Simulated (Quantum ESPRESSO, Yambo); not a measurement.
# WO2 (2H monolayer): G0W0 with Yambo, start to end, part 2 of 2

How does a plane-wave GW calculation on WO2 (2H monolayer) run from the first input to the gap?

Quantum ESPRESSO 7.5 and Yambo 5.3.0; PBE and many-body steps on it, plane waves. Known limits of the many-body steps: not at the basis limit; no spin-orbit coupling.

So far. Step 3 (Bands along the symmetry lines): The gap is 1.366 eV, as in the run before at this level. Step 4 (Empty states on the mesh, 9×9×1 mesh, 95 bands): On this mesh the gap is 1.366 eV.

## Step 5: Conversion and set-up

This step: Yambo 5.3.0; conversion and set-up on PBE, plane waves, norm-conserving pseudopotentials.

The states are converted to the many-body program's format and the q mesh is built.

Run with:

```sh
$ (cd o/x.save; p2y > p2y.log; mv SAVE ../..); yambo > setup.log
```

The program printed:

```text
 Yambo, version 5.3.0

 [02] CORE Variables Setup
 =========================

  [02.01] Unit cells
  ==================

  Cell kind             :  HCP
  Atoms in the cell     :  W  O
  number of W  atoms    :  1
  number of O  atoms    :  2

  List of atomic masses
  Mass of W     :  183.8400
  Mass of O     :  15.99900

  List of atomic coordinates    : [cc]
  W1       : -0.26776E-09   3.0918       14.173      order 1
  O1       :   2.67762   1.54592  16.50579  order 2
  O2       :   2.67762   1.54592  11.84010  order 3

  Alat factors          :   5.35524   4.63777  28.34589 [a.u.]
  Direct lattice volume :  704.0084 [a.u.]
  Direct lattice vectors:  A[ 1 ]  A[ 2 ]  A[ 3 ]
   A[ 1 ]:  1.000000 -0.000000  0.000000  [iru]
   5.355235 -0.000000  0.000000  [cc]
   A[ 2 ]: -0.500000  1.000000  0.000000  [iru]
  -2.677618  4.637770  0.000000  [cc]
   A[ 3 ]:  0.000000  0.000000  1.000000  [iru]
    0.00000   0.00000  28.34589  [cc]

  Recip. lattice volume :  0.352340 [a.u.]
  Recip. lattice vectors:  B[ 1 ]  B[ 2 ]  B[ 3 ]
   B[ 1 ]:  1.000000  0.500000  0.000000  [iku]
   1.173279  0.677393 -0.000000  [cc]
   B[ 2 ]:  0.000000  1.000000  0.000000  [iku]
   0.000000  1.354786 -0.000000  [cc]
   B[ 3 ]:  0.000000  0.000000  1.000000  [iku]
  -0.000000 -0.000000  0.221661  [cc]

  [02.02] Symmetries
  ==================

  Inversion symmetry    : yes
  Spatial inversion     : no
  Inversion index       :  13
  K-space Time-reversal : yes
  Magnetic symmetries   : no
  Time-reversal derived K-space symmetries:  13  24
  Group table correct   : yes
  Symmetries units      :  [cc]

   [S  1]:   1.0000       0.0000       0.0000     -0.22138E-16   1.0000       0.0000       0.0000       0.0000       1.0000
   [S  2]:  -1.0000       0.0000       0.0000      0.40516E-15   1.0000       0.0000       0.0000       0.0000      -1.0000
   [S  3]: -0.500000  0.866025  0.000000 -0.866025 -0.500000  0.000000  0.000000  0.000000  1.000000
[...]
[S  9]: -0.500000 -0.866025  0.000000  0.866025 -0.500000  0.000000  0.000000  0.000000 -1.000000
   [S 10]: -0.500000  0.866025  0.000000 -0.866025 -0.500000  0.000000  0.000000  0.000000 -1.000000
     [... 12 further rows ...]
   [S*23]: -0.500000 -0.866025 -0.000000 -0.866025  0.500000 -0.000000 -0.000000 -0.000000 -1.000000
   [S*24]: -0.500000  0.866025 -0.000000  0.866025  0.500000 -0.000000 -0.000000 -0.000000 -1.000000

  [02.03] Reciprocal space
  ========================

  nG shells         :  2907
  nG charge         :   58047
  nG WFs            :   9207
  nC WFs            :   7299
  G-vecs. in first 80 shells:  [ Number ]
    1   3   5   7   9  11  13  19  31
    43   55   57   69   81   83   95   97  109
   111  123  129  141  153  165  167  179  191
[...]
751   775   787   793   805   817   829   853
  ...
  Shell energy in first 80 shells:  [ mHa ]
[...]
WF components:   7269
  K [ 3]         [rlu]:  0.000000  0.222222  0.000000
         WF components:   7249
[...]
K [ 8]         [rlu]:  0.111111  0.333333  0.000000
[...]
K [ 9]         [rlu]:  0.111111  0.444444  0.000000
[...]
K [10]         [rlu]:  0.222222  0.222222  0.000000
[...]
K [11]         [rlu]:  0.222222  0.333333  0.000000
         WF components:   7282
  K [12]         [rlu]:  0.333333  0.333333  0.000000
         WF components:   7299

  [02.05] Energies & Occupations
  ==============================

  [X] === General ===
  [X] Electronic Temperature                        :  0.000000  0.000000 [eV K]
  [X] Bosonic    Temperature                        :  0.000000  0.000000 [eV K]
  [X] Finite Temperature mode                       : no
  [X] El. density                                   :  0.24923E+24 [cm-3]
  [X] Fermi Level                                   :  0.051031 [eV]

  [X] === Gaps and Widths ===
  [X] Conduction Band Min                           :  1.365551 [eV]
  [X] Valence Band Max                              :  0.000000 [eV]
  [X] Filled Bands                                  :  13
  [X] Empty Bands                                   :   14   95
  [X] Direct Gap                                    :  1.895810 [eV]
  [X] Direct Gap localized at k                     :  1
  [X] Indirect Gap                                  :  1.365551 [eV]
  [X] Indirect Gap between kpts                     :   1  12
  [X] Last valence band width                       :  2.213142 [eV]
  [X] 1st conduction band width                     :  1.799583 [eV]

  E @ K [ 1]:  [eV]
  -75.57760 -39.90122 -39.34062 -39.34062 -21.01933 -19.02742  -8.20951  -5.95342
[...]
occ @ K [ 1]
[...]
E @ K [ 2]:  [eV]
[...]
occ @ K [ 2]
[...]
E @ K [ 3]:  [eV]
[...]
occ @ K [ 3]
[...]
E @ K [ 8]:  [eV]
[...]
occ @ K [ 8]
[...]
E @ K [ 9]:  [eV]
[...]
occ @ K [ 9]
[...]
E @ K [10]:  [eV]
[...]
occ @ K [10]
[...]
E @ K [11]:  [eV]
[...]
occ @ K [11]
[...]
E @ K [12]:  [eV]
[...]
occ @ K [12]
[...]
0.000000  0.000000  0.000000  0.000000  0.000000  0.000000  0.000000  0.000000
   0.000000  0.000000  0.000000  0.000000  0.000000  0.000000  0.000000  0.000000

 [03] Transferred momenta grid and indexing
 ==========================================

 IBZ Q-points                                      :  12
 BZ  Q-points                                      :   81

 K/Q-points units:
 rlu = crystal or reduced units; cc = cartesian coordinates; iku = interal k-units

 Q [ 1]         [rlu]:  0.000000  0.000000  0.000000
 Q [ 2]         [rlu]: -0.28403E-17  0.11111       0.0000
 Q [ 3]         [rlu]: -0.56806E-17  0.22222       0.0000
[...]
Q [ 8]         [rlu]:  0.111111  0.333333  0.000000
 Q [ 9]         [rlu]:  0.111111  0.444444  0.000000
 Q [10]         [rlu]:  0.222222  0.222222  0.000000
 Q [11]         [rlu]:  0.222222  0.333333  0.000000
 Q [12]         [rlu]:  0.333333  0.333333  0.000000

  [03.01] X indexes
  =================

   [03.01.01] Sigma indexes
   ========================

 [06] Game Over & Game summary
```

Hardware: 1 MPI rank of Arm Neoverse V1, shared host.

## Step 6: Screening and self-energy, 9×9×1 mesh, 95 bands, screening to 142.9 eV

G0W0 replaces the xc potential by the self-energy, built once from these orbitals. Only a window of levels is corrected, while the sums run over the empty bands that the input names.

This step: G0W0 on PBE, plane waves, norm-conserving pseudopotentials.

File gw1.in:

```
HF_and_locXC
gw0
dyson
ppa
em1d
rim_cut
rim_w
RandQpts= 3000000
RandGvec= 100 RL
CUTGeo= "slab z"
RandGvecW= 9 RL
EXXRLvcs= 72 Ry
VXCRLvcs= 288 Ry
Chimod= "HARTREE"
% BndsRnXp
 1 | 95 |
%
NGsBlkXp= 10.5 Ry
% LongDrXp
 1 | 1 | 0 |
%
% GbndRnge
 1 | 95 |
%
DysSolver= "n"
ExtendOut
PPAPntXp= 27.21138 eV
% QPkrange
 1 | 1 | 12 | 15 |
 12 | 12 | 12 | 15 |
%
```

Run with:

```sh
$ OMP_NUM_THREADS=1 mpirun -n 4 yambo -F gw1.in -J gw1 -C gw1 > gw1.log
```

The program printed:

```text
 Yambo, version 5.3.0

 [02] CORE Variables Setup
 =========================

  [... cell, symmetries and grids as in the set-up ...]

  [02.05] Energies & Occupations
  ==============================

  [X] === General ===
  [X] Electronic Temperature                        :  0.000000  0.000000 [eV K]
  [X] Bosonic    Temperature                        :  0.000000  0.000000 [eV K]
  [X] Finite Temperature mode                       : no
  [X] El. density                                   :  0.24923E+24 [cm-3]
  [X] Fermi Level                                   :  0.051031 [eV]

  [X] === Gaps and Widths ===
  [X] Conduction Band Min                           :  1.365551 [eV]
  [X] Valence Band Max                              :  0.000000 [eV]
  [X] Filled Bands                                  :  13
  [X] Empty Bands                                   :   14   95
  [X] Direct Gap                                    :  1.895810 [eV]
  [X] Direct Gap localized at k                     :  1
  [X] Indirect Gap                                  :  1.365551 [eV]
  [X] Indirect Gap between kpts                     :   1  12
  [X] Last valence band width                       :  2.213142 [eV]
  [X] 1st conduction band width                     :  1.799583 [eV]

 [03] Transferred momenta grid and indexing
 ==========================================

 IBZ Q-points                                      :  12
 BZ  Q-points                                      :   81

 K/Q-points units:
 rlu = crystal or reduced units; cc = cartesian coordinates; iku = interal k-units

 Q [ 1]         [rlu]:  0.000000  0.000000  0.000000
 Q [ 2]         [rlu]: -0.28403E-17  0.11111       0.0000
 Q [ 3]         [rlu]: -0.56806E-17  0.22222       0.0000
 Q [ 4]         [rlu]: -0.85209E-17  0.33333       0.0000
 Q [ 5]         [rlu]: -0.11361E-16  0.44444       0.0000
 Q [ 6]         [rlu]:  0.111111  0.111111  0.000000
 Q [ 7]         [rlu]:  0.111111  0.222222  0.000000
 Q [ 8]         [rlu]:  0.111111  0.333333  0.000000
 Q [ 9]         [rlu]:  0.111111  0.444444  0.000000
 Q [10]         [rlu]:  0.222222  0.222222  0.000000
 Q [11]         [rlu]:  0.222222  0.333333  0.000000
 Q [12]         [rlu]:  0.333333  0.333333  0.000000

 [04] Coloumb potential Random Integration (RIM)
 ===============================================

 Performing RIM of v_slab

  [04.01] RIM initialization
  ==========================

  * Diagonal components only detected *

  8 x (sBL volume)        :  0.034799 [a.u.]
  sBZ random points       :  3000000
  Points outside the sBZ  :  24000829
  RL volume               :  0.352340 [a.u.]
  Integrated volume       :  0.352328 [a.u.]

  [04.02] RIM integrals
  =====================

  Gamma point sphere radius             :  0.035345 [a.u.]
  Points outside the sphere             :  2398884
  [Int_sBZ(q=0) 1/q^2]*(Vol_sBZ)^(-1/3) =:  7.418172
                                 should be <:  7.795600

  Summary of Coulomb integrals for non-metallic bands |Q|[au] RIM/Bare

  Q [1] 0.100000E-4 0.951585 * Q [2] 0.150532 0.967599
  Q [6] 0.260729 1.014931 * Q [3] 0.301064 1.017546
  Q [7] 0.398270 1.015770 * Q [4] 0.451595 1.013631
  Q [10] 0.521457 1.010901 * Q [8] 0.542750 1.010222
  Q [5] 0.602127 1.008515 * Q [11] 0.656153 1.007207
  Q [9] 0.689823 1.006561 * Q [12] 0.782186 1.005092
  Non-periodic chartesian directions : none
  Optical renormalization            :  28.34589 [au]
  Polarizability dimension           : length

 [05] Coloumb potential CutOffslab
 =================================

 Cut directionsZ
 Slab Cutoff:Z
 Symmetry test passed : yes

 [06] Dipoles
 ============

  [06.01] Setup: observables and procedures
  =========================================

  [WARNING] [x,Vnl] slows the Dipoles computation. To neglect it rename the ns.kb_pp file

 [07] Dynamic Dielectric Matrix (PPA)
 ====================================

 [WR./gw1//ndb.pp]---------------------------------------------------------------
  Brillouin Zone Q/K grids (IBZ/BZ)                :   12   81   12   81
  RL vectors                                       :   9221 [WF]
  Coulomb cutoff potential                         : slab z
  Electronic Temperature                           :  0.000000 [K]
  Bosonic    Temperature                           :  0.000000 [K]
  PPA    diel. fun.  energies                      : Perdew, Burke & Ernzerhof(X)+Perdew, Burke & Ernzerhof(C)
  wavefunctions                                    : Perdew, Burke & Ernzerhof(X)+Perdew, Burke & Ernzerhof(C)
  Global Gauge                                     : length
  X matrix size                                    :   395
  X band range                                     :    1   95
  X e/h energy range                               : -1.000000 -1.000000 [eV]
  X Time ordering                                  : R
  X Hxc Kernel                                     : HARTREE
  X Drude frequency                                :  0.000000  0.000000
  X poles                                          :  100.0000 [o/o]
  RL vectors in the sum                            :   9221
  [r,Vnl] included                                 : yes
  Field direction                                  :  0.707107E-5  0.707107E-5   0.00000
  BZ energy Double Grid                            : no
  BZ energy DbGd points                            : 0
  BZ Q point size factor                           : -1.000000
  X Optical Averaged directions                    : none

 [08] Local Exchange-Correlation + Non-Local Fock
 ================================================

 [VXC] Plane waves :   58047
 [EXS] Plane waves :   7295

 QP @ state[ 1 ] K range:  1  1
 QP @ state[ 1 ] b range:  12  15
 QP @ state[ 2 ] K range:  12  12
 QP @ state[ 2 ] b range:  12  15

 [xc] Functional : Perdew, Burke & Ernzerhof(X)+Perdew, Burke & Ernzerhof(C)
 [xc] LIBXC used to calculate xc functional
  PP Number of Atomic Species                      :  2
  NLCC RL compoments                               :   58047
  PP Number of Atomic Species                      :  2
  NLCC RL compoments                               :   58047

 [xc] E_xc :  -14.65466 [Ha]
      E_xc :  -29.30932 [Ry]

  Local XC kind (lXC) : Perdew, Burke & Ernzerhof(X)+Perdew, Burke & Ernzerhof(C)
  Non-Local XC kind (nlXC) : Hartree-Fock

  Corrections @ K [1] :  [eV]
 <12|nlXC|12> = -24.15690 -0.23690E-16 <12|lXC|12> = -18.79103 -0.18882E-15
 <13|nlXC|13> = -19.11288  0.74519E-17 <13|lXC|13> = -17.93173 -0.94408E-16
 <14|nlXC|14> = -15.07290  0.26343E-17 <14|lXC|14> = -19.50759  0.000000
 <15|nlXC|15> = -15.07291 -0.59761E-18 <15|lXC|15> = -19.50759 -0.18882E-15

  Corrections @ K [12] :  [eV]
 <12|nlXC|12> = -25.21103  0.20627E-16 <12|lXC|12> = -19.65367 -0.94408E-16
 <13|nlXC|13> = -18.70293 -0.14077E-16 <13|lXC|13> = -17.41324 -0.94408E-16
 <14|nlXC|14> = -13.20215  0.21472E-17 <14|lXC|14> = -17.72521  0.11801E-15
 <15|nlXC|15> = -12.39557  0.10351E-17 <15|lXC|15> = -19.40753  0.82607E-16

  [08.01] Hartree-Fock occupations report
  =======================================

  [Hartree-Fock] === General ===
  [Hartree-Fock] Electronic Temperature             :  0.000000  0.000000 [eV K]
  [Hartree-Fock] Bosonic    Temperature             :  0.000000  0.000000 [eV K]
  [Hartree-Fock] Finite Temperature mode            : no
  [Hartree-Fock] El. density                        :  0.24923E+24 [cm-3]
  [Hartree-Fock] Fermi Level                        :  0.051031 [eV]

  [Hartree-Fock] === Gaps and Widths ===
  [Hartree-Fock] Conduction Band Min                :  1.959175 [eV]
  [Hartree-Fock] Valence Band Max                   : -0.418874 [eV]
  [Hartree-Fock] Filled Bands                       :  13
  [Hartree-Fock] Empty Bands                        :   14   95
  [Hartree-Fock] Direct Gap                         :  2.378049 [eV]
  [Hartree-Fock] Direct Gap localized at k          :  2
  [Hartree-Fock] Indirect Gap                       :  2.378049 [eV]
  [Hartree-Fock] Indirect Gap between kpts          :  2  2
  [Hartree-Fock] Last valence band width            :  2.467908 [eV]
  [Hartree-Fock] 1st conduction band width          :  4.371320 [eV]

 [09] Dyson equation: Newton solver
 ==================================

  [09.01] RIM-W interpolation
  ===========================

  [WARNING] RIM-W works only for 2D semiconductors with slab cutoff
  Found compatible q grid: 2D
  q_min[ 1 ]:  0.11111      0.10465E-11   0.0000     [rlu]
   0.111111  0.055556  0.000000 [iku]
  q_min[ 2 ]:  0.28403E-17  0.11111       0.0000     [rlu]
   0.28403E-17  0.11111       0.0000     [iku]
  G-vectors :   9
  G-vectors loaded:   63
  Number of interpolated frequencies:  2

  Evaluating coefficients q = 0
  Evaluating coefficients q = 0

  [09.02] RIM-W integrals
  =======================

  8 x (sBL volume)        :  0.034799 [a.u.]
  sBZ random points       :  3000000
  Points outside the sBZ  :  24000829
  RL volume               :  0.352340 [a.u.]
  Integrated volume       :  0.352328 [a.u.]

  [09.03] RIM integrals
  =====================

  Comparison between head Wc = W - v averages: < Wc > [au] RIM-W/RIM

   < -Wc [Q = 1] > 0.263993E-1 0.287479E-4 * < -Wc [Q = 2] > 0.004821 0.004672
   < -Wc [Q = 3] > 0.931663E-3 0.914361E-3 * < -Wc [Q = 4] > 0.323610E-3 0.320211E-3
   < -Wc [Q = 5] > 0.148199E-3 0.147219E-3 * < -Wc [Q = 6] > 0.001339 0.001309
   < -Wc [Q = 7] > 0.451965E-3 0.446501E-3 * < -Wc [Q = 8] > 0.197447E-3 0.196038E-3
   < -Wc [Q = 9] > 0.101517E-3 0.101037E-3 * < -Wc [Q = 10] > 0.220596E-3 0.219003E-3
   < -Wc [Q = 11] > 0.117265E-3 0.116715E-3 * < -Wc [Q = 12] > 0.710248E-4 0.707880E-4

  Comparison between head Wc = W - v averages: < Wc > [au] RIM-W/RIM

   < -Wc [G = 1,G`=0] > 0.263993E-1 0.287479E-4 * < -Wc [G = 2,G`=0] >-0.001676 0.000000
   < -Wc [G = 3,G`=0] >-0.001676 0.000000 * < -Wc [G = 4,G`=0] > 0.762692E-4  0.00000
   < -Wc [G = 5,G`=0] > 0.762692E-4  0.00000 * < -Wc [G = 6,G`=0] > 0.265051E-4  0.00000
   < -Wc [G = 7,G`=0] > 0.265051E-4  0.00000 * < -Wc [G = 8,G`=0] >-0.153723E-4  0.00000
   < -Wc [G = 9,G`=0] >-0.153723E-4  0.00000

 [10] G0W0 (W PPA)
 =================

 [  GW  ] Bands range     :    1   95
 [GW/PPA] G damping       :  0.100000 [eV]

 QP @ state[ 1 ] K range:  1  1
 QP @ state[ 1 ] b range:  12  15
 QP @ state[ 2 ] K range:  12  12
 QP @ state[ 2 ] b range:  12  15

  Sc/G bands                                       :    1   95
  Sc/G damping                                     :  0.100000 ev
  Sc bands terminator                              : no
  Sx RL components                                 :   7295

  QP @ state[ 1 ] K range                          :  1  1
  QP @ state[ 1 ] b range                          :  12  15
  QP @ state[ 2 ] K range                          :  12  12
  QP @ state[ 2 ] b range                          :  12  15
  GF energies kind                                 : Perdew, Burke & Ernzerhof(X)+Perdew, Burke & Ernzerhof(C)
  GF WF`s kind                                     : Perdew, Burke & Ernzerhof(X)+Perdew, Burke & Ernzerhof(C)
  Xs energies kind                                 : Perdew, Burke & Ernzerhof(X)+Perdew, Burke & Ernzerhof(C)
  Xs WF`s kind                                     : Perdew, Burke & Ernzerhof(X)+Perdew, Burke & Ernzerhof(C)

 [14] Game Over & Game summary
```

This step gave:

| Quantity | Value |
| --- | --- |
| G0W0 gap on the points computed | 2.680 eV |
| starting gap on the mesh | 1.366 eV |
| k of the valence top | 0, 0, 0 |
| k of the conduction bottom | 0.3333, 0.3333, 0 |
| least direct G0W0 gap on the computed points | 3.355 eV |
| Z at the valence top | 0.7783 |
| Z at the conduction bottom | 0.7859 |

The gap on the mesh goes from 1.37 eV to 2.68 eV, a correction of +1.31 eV.

Limits: finite bands, cutoff and mesh; no spin-orbit coupling. v1 is the top filled band, c1 the lowest empty one. Levels before and after the correction, in eV, zero at the valence-band top of each column:

|  | conduction bottom | valence top |
| --- | --- | --- |
| Kohn-Sham | 1.37 | 0.00 |
| G0W0 | 2.68 | 0.00 |

|  | level | energy (eV) |
| --- | --- | --- |
| Kohn-Sham | Γ v2 | -3.532 |
| Kohn-Sham | Γ v1 | 0.000 |
| Kohn-Sham | Γ c1-c2 | 1.896 |
| Kohn-Sham | (0.333 0.333 0) v2 | -3.894 |
| Kohn-Sham | (0.333 0.333 0) v1 | -1.597 |
| Kohn-Sham | (0.333 0.333 0) c1 | 1.366 |
| Kohn-Sham | (0.333 0.333 0) c2 | 4.377 |
| G0W0 | Γ v2 | -3.970 |
| G0W0 | Γ v1 | 0.000 |
| G0W0 | Γ c1-c2 | 3.355 |
| G0W0 | (0.333 0.333 0) v2 | -4.285 |
| G0W0 | (0.333 0.333 0) v1 | -1.662 |
| G0W0 | (0.333 0.333 0) c1 | 2.680 |
| G0W0 | (0.333 0.333 0) c2 | 6.018 |

## Step 7: Where the time went

Times are wall times on the hardware named with each run, good to a factor of about two.

| step | time | memory (GiB) |
| --- | --- | --- |
| ground state | 13 s | 0.37 |
| bands along the symmetry lines | 5.8 s | 0.29 |
| empty states on the mesh | 19 s | 0.48 |

## Step 8: Outcome

```
PBE gap              : 1.37 eV, indirect
G0W0 gap on the mesh : 2.68 eV
GW settings          : 9×9×1 mesh, 95 bands, screening to 142.9 eV, Godby-Needs plasmon pole
known limits         : not at the basis limit; no spin-orbit coupling
```

In words: G0W0 moves the gap on the mesh from 1.37 eV to 2.68 eV (+1.31 eV), with Z of 0.78 and 0.79 at the edges. Only 2 of the mesh's irreducible points were corrected, so a valley elsewhere could overtake. The dearest step here is «screening and self-energy». Bands and cutoff are finite, so the gap is not at the basis limit. The miss can reach some tenths of an eV and take either sign; the mesh is an error of its own. In the G0W0 run levels were corrected at 2 k points alone, so a gap called «on the mesh» is the least over those, and an edge elsewhere would be missed. The many-body steps are scalar-relativistic: spin-orbit coupling is not in them.

[Paths, hosts, dates, memory and timing lines, banners, echoed tables and standing remarks are left out of the program output.]

[Logs are printed without paths, hosts, clocks, repeated set-up lines and the standing remarks that a program may print on its own settings, such as how far it seeks lower states.]

[Runs of the session that timed out or met a known fault of the program may be left out.]

[Hosts, paths, dates, database ids (printed as entryN), source tags and the programs' standing remarks are cut or masked in the printed files.]
